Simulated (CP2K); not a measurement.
# Near-edge X-ray absorption of 2-formylpyrrole by TDDFT, part 2 of 2

Wanted: line positions and strengths at the C K edge of 2-formylpyrrole.

CP2K 2026.2; core excitations of 2-formylpyrrole by linear-response TDDFT with core-valence separation.

So far. Step 2 (Relaxing the start structure): The optimisation converged. Bond lengths (Å): O1–C2 1.238, C2–C3 1.446, C3–C4 1.401, C3–N7 1.383, C4–C5 1.411, C5–C6 1.395, C6–N7 1.364, C–H 1.084 to 1.115, N–H 1.015.

**4. GW2X correction, C K edge**

Level of this step: core excitations by linear-response TDDFT with core-valence separation, all-electron GAPW, PBEh(45%), GW2X correction of the core level (CP2K).

Changed: GW2X switched on. The orbitals of the earlier run with this functional and basis are copied in, so most of the SCF is skipped.

Input file run.inp:

```
&GLOBAL
  PROJECT mol
  RUN_TYPE ENERGY
  PRINT_LEVEL LOW
  PREFERRED_DIAG_LIBRARY SCALAPACK
&END GLOBAL
&FORCE_EVAL
  &DFT
    BASIS_SET_FILE_NAME EMSL_BASIS_SETS
    POTENTIAL_FILE_NAME POTENTIAL
    AUTO_BASIS RI_XAS MEDIUM
    CHARGE 0
    &MGRID
      CUTOFF 300
      REL_CUTOFF 50
      NGRIDS 5
    &END MGRID
    &QS
      METHOD GAPW
    &END QS
    &POISSON
      PERIODIC NONE
      PSOLVER WAVELET
    &END POISSON
    &SCF
      SCF_GUESS RESTART
      EPS_SCF 1.0E-07
      MAX_SCF 60
    &END SCF
    &XC
      &XC_FUNCTIONAL
        &HYB_GGA_XC_PBEH
          _BETA 0.45
        &END HYB_GGA_XC_PBEH
      &END XC_FUNCTIONAL
      &HF
        FRACTION 0.45
        &MEMORY
          MAX_MEMORY 4800
        &END MEMORY
      &END HF
    &END XC
    &XAS_TDP
      &DONOR_STATES
        DEFINE_EXCITED BY_INDEX
        ATOM_LIST 2 3 4 5 6
        STATE_TYPES 1s 1s 1s 1s 1s
        N_SEARCH 7
        LOCALIZE
      &END DONOR_STATES
      TAMM_DANCOFF T
      N_EXCITED 30
      GRID C 150 200
      &KERNEL
        RI_REGION 3
        &XC_FUNCTIONAL
          &HYB_GGA_XC_PBEH
            _BETA 0.45
          &END HYB_GGA_XC_PBEH
        &END XC_FUNCTIONAL
        &EXACT_EXCHANGE
          FRACTION 0.45
        &END EXACT_EXCHANGE
      &END KERNEL
      &GW2X
      &END GW2X
    &END XAS_TDP
    &LOCALIZE
    &END LOCALIZE
  &END DFT
  &SUBSYS
    &CELL
      ABC 14 14 14
      PERIODIC NONE
    &END CELL
    &TOPOLOGY
      &CENTER_COORDINATES
      &END CENTER_COORDINATES
    &END TOPOLOGY
    &COORD
      O    -2.795273   -0.429238    0.709755
      C    -1.990194    0.429071    0.324988
      C    -0.585673    0.189215    0.079633
      C     0.429816    1.052070   -0.352623
      C     1.624897    0.305275   -0.427420
      C     1.321125   -0.999715   -0.039535
      N    -0.008761   -1.054887    0.260352
      H    -2.315995    1.479401    0.138830
      H     0.296816    2.104420   -0.582001
      H     2.604123    0.662967   -0.726185
      H     1.955811   -1.875533    0.039212
      H    -0.536693   -1.863046    0.574993
    &END COORD
    &KIND O
      BASIS_SET aug-cc-pVDZ
      POTENTIAL ALL
    &END KIND
    &KIND C
      BASIS_SET aug-cc-pVDZ
      POTENTIAL ALL
    &END KIND
    &KIND N
      BASIS_SET aug-cc-pVDZ
      POTENTIAL ALL
    &END KIND
    &KIND H
      BASIS_SET aug-cc-pVDZ
      POTENTIAL ALL
    &END KIND
  &END SUBSYS
&END FORCE_EVAL
```

Started as:

```console
OMP_NUM_THREADS=2 cp2k.psmp -i run.inp -o run.out
```

Numbers of over 12 decimals in the logs are rounded to 6 here.

The program printed:

```text
 [... SCF ...]
 Total energy:                                              -323.197102
 [...]
  # Start of calculations for donor state of type 1s for atom   4 of kind C
    The following localized MO(s) have been associated with the donor state(s)
    based on the overlap with the components of a minimal STO basis:
                                             Spin   MO index     overlap(sum)
                                                1          6          0.97683
    The next best overlap for spin 1 is 0.00000 for MO with index    1
    Mulliken population analysis retricted to the associated MO(s) yields:
                                                  Spin  MO index     charge
                                                     1         6      0.975
    - GW2X correction for donor MO with spin  1 and MO index    6:
                             iteration                convergence (eV)
                                     1                       11.133328
                                     2                        2.213641
                                     3                        0.033024
                                     4                        0.000006
      Final GW2X shift for this donor MO (eV):   5.722820
    Calculations done:
    First singlet XAS excitation energy (eV):                286.919150
    Ionization potentials for XPS (GW2X):                    292.152286
  # Start of calculations for donor state of type 1s for atom   5 of kind C
    The following localized MO(s) have been associated with the donor state(s)
    based on the overlap with the components of a minimal STO basis:
                                             Spin   MO index     overlap(sum)
                                                1          7          0.98020
    The next best overlap for spin 1 is 0.00000 for MO with index    1
    Mulliken population analysis retricted to the associated MO(s) yields:
                                                  Spin  MO index     charge
                                                     1         7      0.979
    - GW2X correction for donor MO with spin  1 and MO index    7:
                             iteration                convergence (eV)
[...]
Final GW2X shift for this donor MO (eV):   5.775613
    Calculations done:
    First singlet XAS excitation energy (eV):                288.161488
    Ionization potentials for XPS (GW2X):                    291.936777
  # Computing the RI 3-center Exchange integrals for batch    2(/   3) of 1 atoms of kind: C
  # Start of calculations for donor state of type 1s for atom   6 of kind C
    The following localized MO(s) have been associated with the donor state(s)
    based on the overlap with the components of a minimal STO basis:
                                             Spin   MO index     overlap(sum)
[...]
The next best overlap for spin 1 is 0.00000 for MO with index    1
    Mulliken population analysis retricted to the associated MO(s) yields:
                                                  Spin  MO index     charge
[...]
- GW2X correction for donor MO with spin  1 and MO index    4:
                             iteration                convergence (eV)
[...]
Final GW2X shift for this donor MO (eV):   5.584189
    Calculations done:
    First singlet XAS excitation energy (eV):                287.690106
    Ionization potentials for XPS (GW2X):                    292.995762
  # Computing the RI 3-center Exchange integrals for batch    3(/   3) of 2 atoms of kind: C
  # Start of calculations for donor state of type 1s for atom   2 of kind C
    The following localized MO(s) have been associated with the donor state(s)
    based on the overlap with the components of a minimal STO basis:
                                             Spin   MO index     overlap(sum)
[...]
The next best overlap for spin 1 is 0.00000 for MO with index    1
    Mulliken population analysis retricted to the associated MO(s) yields:
                                                  Spin  MO index     charge
[...]
- GW2X correction for donor MO with spin  1 and MO index    3:
                             iteration                convergence (eV)
[...]
Final GW2X shift for this donor MO (eV):   6.481438
    Calculations done:
    First singlet XAS excitation energy (eV):                288.140276
    Ionization potentials for XPS (GW2X):                    294.987037
  # Start of calculations for donor state of type 1s for atom   3 of kind C
    The following localized MO(s) have been associated with the donor state(s)
    based on the overlap with the components of a minimal STO basis:
                                             Spin   MO index     overlap(sum)
                                                1          5          0.98636
    The next best overlap for spin 1 is 0.00000 for MO with index    1
    Mulliken population analysis retricted to the associated MO(s) yields:
                                                  Spin  MO index     charge
                                                     1         5      0.986
    - GW2X correction for donor MO with spin  1 and MO index    5:
                             iteration                convergence (eV)
[...]
3                        0.028691
                                     4                        0.000005
      Final GW2X shift for this donor MO (eV):   5.443780
    Calculations done:
    First singlet XAS excitation energy (eV):                287.595678
    Ionization potentials for XPS (GW2X):                    292.476585
  !===========================================================================!
  !     End of TDDFPT driven X-rays absorption spectroscopy calculations      !
  !===========================================================================!
 ENERGY| Total FORCE_EVAL ( QS ) energy [hartree]           -321.570978
```

Elapsed: 55 s, on 2 threads of Arm Neoverse V1, shared host; peak memory 2.6 GiB.

The closing ENERGY line (-321.571 Ha) differs from the SCF total energy (-323.197 Ha); it is printed after the GW2X step and isn't used here.

Against PBEh(45%) in aug-cc-pVDZ, the leading lines move by +6.48 eV (C2, to 288.14), +5.45 eV (C3, to 287.60), +5.72 eV (C4, to 286.92), +5.77 eV (C5, to 288.16) and +5.58 eV (C6, to 287.69).

| atom | GW2X shift (eV) | core ionisation energy (eV) | leading line (eV) | term value (eV) |
| --- | --- | --- | --- | --- |
| C2 | 6.48 | 294.99 | 288.14 | 6.85 |
| C3 | 5.44 | 292.48 | 287.60 | 4.88 |
| C4 | 5.72 | 292.15 | 286.92 | 5.23 |
| C5 | 5.78 | 291.94 | 288.16 | 3.78 |
| C6 | 5.58 | 293.00 | 287.69 | 5.31 |

**5. Another basis, C K edge**

Changed: basis from aug-cc-pVDZ to pc-2.

Input file run.inp:

```
&GLOBAL
  PROJECT mol
  RUN_TYPE ENERGY
  PRINT_LEVEL LOW
  PREFERRED_DIAG_LIBRARY SCALAPACK
&END GLOBAL
&FORCE_EVAL
  &DFT
    BASIS_SET_FILE_NAME EMSL_BASIS_SETS
    POTENTIAL_FILE_NAME POTENTIAL
    AUTO_BASIS RI_XAS MEDIUM
    CHARGE 0
    &MGRID
      CUTOFF 300
      REL_CUTOFF 50
      NGRIDS 5
    &END MGRID
    &QS
      METHOD GAPW
    &END QS
    &POISSON
      PERIODIC NONE
      PSOLVER WAVELET
    &END POISSON
    &SCF
      SCF_GUESS ATOMIC
      EPS_SCF 1.0E-07
      MAX_SCF 60
    &END SCF
    &XC
      &XC_FUNCTIONAL
        &HYB_GGA_XC_PBEH
          _BETA 0.45
        &END HYB_GGA_XC_PBEH
      &END XC_FUNCTIONAL
      &HF
        FRACTION 0.45
        &MEMORY
          MAX_MEMORY 4800
        &END MEMORY
      &END HF
    &END XC
    &XAS_TDP
      &DONOR_STATES
        DEFINE_EXCITED BY_INDEX
        ATOM_LIST 2 3 4 5 6
        STATE_TYPES 1s 1s 1s 1s 1s
        N_SEARCH 7
        LOCALIZE
      &END DONOR_STATES
      TAMM_DANCOFF T
      N_EXCITED 30
      GRID C 150 200
      &KERNEL
        RI_REGION 3
        &XC_FUNCTIONAL
          &HYB_GGA_XC_PBEH
            _BETA 0.45
          &END HYB_GGA_XC_PBEH
        &END XC_FUNCTIONAL
        &EXACT_EXCHANGE
          FRACTION 0.45
        &END EXACT_EXCHANGE
      &END KERNEL
    &END XAS_TDP
    &LOCALIZE
    &END LOCALIZE
  &END DFT
  &SUBSYS
    &CELL
      ABC 14 14 14
      PERIODIC NONE
    &END CELL
    &TOPOLOGY
      &CENTER_COORDINATES
      &END CENTER_COORDINATES
    &END TOPOLOGY
    &COORD
      O    -2.795273   -0.429238    0.709755
      C    -1.990194    0.429071    0.324988
      C    -0.585673    0.189215    0.079633
      C     0.429816    1.052070   -0.352623
      C     1.624897    0.305275   -0.427420
      C     1.321125   -0.999715   -0.039535
      N    -0.008761   -1.054887    0.260352
      H    -2.315995    1.479401    0.138830
      H     0.296816    2.104420   -0.582001
      H     2.604123    0.662967   -0.726185
      H     1.955811   -1.875533    0.039212
      H    -0.536693   -1.863046    0.574993
    &END COORD
    &KIND O
      BASIS_SET pc-2
      POTENTIAL ALL
    &END KIND
    &KIND C
      BASIS_SET pc-2
      POTENTIAL ALL
    &END KIND
    &KIND N
      BASIS_SET pc-2
      POTENTIAL ALL
    &END KIND
    &KIND H
      BASIS_SET pc-2
      POTENTIAL ALL
    &END KIND
  &END SUBSYS
&END FORCE_EVAL
```

The program printed:

```text
 [... SCF ...]
 Total energy:                                              -323.271970
 [...]
  # Start of calculations for donor state of type 1s for atom   4 of kind C
    The following localized MO(s) have been associated with the donor state(s)
    based on the overlap with the components of a minimal STO basis:
                                             Spin   MO index     overlap(sum)
                                                1          6          0.99868
[...]
Mulliken population analysis retricted to the associated MO(s) yields:
                                                  Spin  MO index     charge
                                                     1         5      0.999
    Calculations done:
    First singlet XAS excitation energy (eV):                281.857431
  !===========================================================================!
  !     End of TDDFPT driven X-rays absorption spectroscopy calculations      !
  !===========================================================================!
 ENERGY| Total FORCE_EVAL ( QS ) energy [hartree]           -323.271970
```

Wall time 2.9 min (2 threads); peak memory 4 GiB; 5.4 min of CPU time.

Against PBEh(45%) in aug-cc-pVDZ, the leading lines move by -0.27 eV (C2, to 281.39), -0.29 eV (C3, to 281.86), -0.27 eV (C4, to 280.93), -0.30 eV (C5, to 282.09) and -0.28 eV (C6, to 281.83); the strength of C2's goes from 0.0620 to 0.0650. The next line of C2 over the strength cut lies 5.21 eV higher, against 4.92.

| atom | energy (eV) | states | strength, one atom |
| --- | --- | --- | --- |
| C2 (bonded to C, O and H) | 281.39 | 1 | 0.0650 |
|  | 286.60 | 1 | 0.0230 |
|  | 287.22 | 1 | 0.0102 |
|  | 288.39 | 1 | 0.0026 |
| C3 (bonded to 2 C and N) | 281.86 | 1 | 0.0187 |
|  | 284.37 | 1 | 0.0448 |
|  | 285.63 | 1 | 0.0058 |
|  | 286.77 | 1 | 0.0062 |
| C4 (bonded to 2 C and H) | 280.93 | 1 | 0.0474 |
|  | 284.29 | 1 | 0.0078 |
|  | 284.56 | 1 | 0.0156 |
|  | 285.66 | 1 | 0.0016 |
| C5 (bonded to 2 C and H) | 282.09 | 1 | 0.0506 |
|  | 282.30 | 1 | 0.0055 |
|  | 284.27 | 1 | 0.0152 |
|  | 285.41 | 1 | 0.0022 |
| C6 (bonded to C, N and H) | 281.83 | 1 | 0.0530 |
|  | 285.09 | 1 | 0.0073 |
|  | 285.16 | 1 | 0.0186 |
|  | 286.46 | 1 | 0.0052 |

**6. Full TDDFT, C K edge**

Changed: the Tamm–Dancoff approximation dropped. The orbitals of the earlier run with this functional and basis are copied in, so most of the SCF is skipped.

Input file run.inp:

```
&GLOBAL
  PROJECT mol
  RUN_TYPE ENERGY
  PRINT_LEVEL LOW
  PREFERRED_DIAG_LIBRARY SCALAPACK
&END GLOBAL
&FORCE_EVAL
  &DFT
    BASIS_SET_FILE_NAME EMSL_BASIS_SETS
    POTENTIAL_FILE_NAME POTENTIAL
    AUTO_BASIS RI_XAS MEDIUM
    CHARGE 0
    &MGRID
      CUTOFF 300
      REL_CUTOFF 50
      NGRIDS 5
    &END MGRID
    &QS
      METHOD GAPW
    &END QS
    &POISSON
      PERIODIC NONE
      PSOLVER WAVELET
    &END POISSON
    &SCF
      SCF_GUESS RESTART
      EPS_SCF 1.0E-07
      MAX_SCF 60
    &END SCF
    &XC
      &XC_FUNCTIONAL
        &HYB_GGA_XC_PBEH
          _BETA 0.45
        &END HYB_GGA_XC_PBEH
      &END XC_FUNCTIONAL
      &HF
        FRACTION 0.45
        &MEMORY
          MAX_MEMORY 4800
        &END MEMORY
      &END HF
    &END XC
    &XAS_TDP
      &DONOR_STATES
        DEFINE_EXCITED BY_INDEX
        ATOM_LIST 2 3 4 5 6
        STATE_TYPES 1s 1s 1s 1s 1s
        N_SEARCH 7
        LOCALIZE
      &END DONOR_STATES
      TAMM_DANCOFF F
      N_EXCITED 30
      GRID C 150 200
      &KERNEL
        RI_REGION 3
        &XC_FUNCTIONAL
          &HYB_GGA_XC_PBEH
            _BETA 0.45
          &END HYB_GGA_XC_PBEH
        &END XC_FUNCTIONAL
        &EXACT_EXCHANGE
          FRACTION 0.45
        &END EXACT_EXCHANGE
      &END KERNEL
    &END XAS_TDP
    &LOCALIZE
    &END LOCALIZE
  &END DFT
  &SUBSYS
    &CELL
      ABC 14 14 14
      PERIODIC NONE
    &END CELL
    &TOPOLOGY
      &CENTER_COORDINATES
      &END CENTER_COORDINATES
    &END TOPOLOGY
    &COORD
      O    -2.795273   -0.429238    0.709755
      C    -1.990194    0.429071    0.324988
      C    -0.585673    0.189215    0.079633
      C     0.429816    1.052070   -0.352623
      C     1.624897    0.305275   -0.427420
      C     1.321125   -0.999715   -0.039535
      N    -0.008761   -1.054887    0.260352
      H    -2.315995    1.479401    0.138830
      H     0.296816    2.104420   -0.582001
      H     2.604123    0.662967   -0.726185
      H     1.955811   -1.875533    0.039212
      H    -0.536693   -1.863046    0.574993
    &END COORD
    &KIND O
      BASIS_SET aug-cc-pVDZ
      POTENTIAL ALL
    &END KIND
    &KIND C
      BASIS_SET aug-cc-pVDZ
      POTENTIAL ALL
    &END KIND
    &KIND N
      BASIS_SET aug-cc-pVDZ
      POTENTIAL ALL
    &END KIND
    &KIND H
      BASIS_SET aug-cc-pVDZ
      POTENTIAL ALL
    &END KIND
  &END SUBSYS
&END FORCE_EVAL
```

The program printed:

```text
 [... SCF ...]
 Total energy:                                              -323.197102
 [...]
  # Start of calculations for donor state of type 1s for atom   4 of kind C
    The following localized MO(s) have been associated with the donor state(s)
    based on the overlap with the components of a minimal STO basis:
                                             Spin   MO index     overlap(sum)
                                                1          6          0.97683
[...]
Mulliken population analysis retricted to the associated MO(s) yields:
                                                  Spin  MO index     charge
                                                     1         5      0.986
    Calculations done:
    First singlet XAS excitation energy (eV):                282.151609
  !===========================================================================!
  !     End of TDDFPT driven X-rays absorption spectroscopy calculations      !
  !===========================================================================!
 ENERGY| Total FORCE_EVAL ( QS ) energy [hartree]           -323.197102
```

The job ended after 52 s (2 threads; peak memory 2.5 GiB; 93 s of CPU time).

Against PBEh(45%) in aug-cc-pVDZ, the leading lines move by 0.00 eV (C2, to 281.66), 0.00 eV (C3, to 282.15), 0.00 eV (C4, to 281.20), -0.01 eV (C5, to 282.38) and 0.00 eV (C6, to 282.11).

**7. The C K edge level by level**

| level | exact exchange (%) | C2 (eV) | C3 (eV) | C4 (eV) | C5 (eV) | C6 (eV) |
| --- | --- | --- | --- | --- | --- | --- |
| PBEh(45%) | 45 | 281.66 | 282.15 | 281.20 | 282.39 | 282.11 |
| PBEh(45%) + GW2X | 45 | 288.14 | 287.60 | 286.92 | 288.16 | 287.69 |

Leading lines.

**8. Results**

```json
{"C 1s ionisation energy, PBEh(45%) + GW2X": "C2 294.99, C3 292.48, C4 292.15, C5 291.94 and C6 293.00 eV", "C K edge, leading lines, PBEh(45%) + GW2X": "C2 288.14 eV, C3 287.60 eV, C4 286.92 eV, C5 288.16 eV and C6 287.69 eV"}
```

At PBEh(45%) + GW2X the leading lines run from C4 (bonded to 2 C and H) to C5 (bonded to 2 C and H) over 1.24 eV. Not shown: BHandHLYP at the C K edge, which gave a spurious low root or one that runs against the share of exact exchange. Lines are vertical, at one geometry, with no vibrational structure. GW2X ionisation energies and lines can be off by 1 to 2 eV either way, and a good line position may hide errors that cancel. These values hold no scalar relativity, about 0.1 eV for C 1s. Rydberg lines, and the discretised continuum above threshold, depend on the basis and the box.

[Banner, clock and machine lines of the logs are left out without a mark of their own.]

[Logs are printed without paths, hosts, clocks, repeated set-up lines and the standing remarks that a program may print on its own settings, such as how far it seeks lower states.]

[Hosts, paths, dates, database ids (printed as entryN), source tags and the programs' standing remarks are cut or masked in the printed files.]
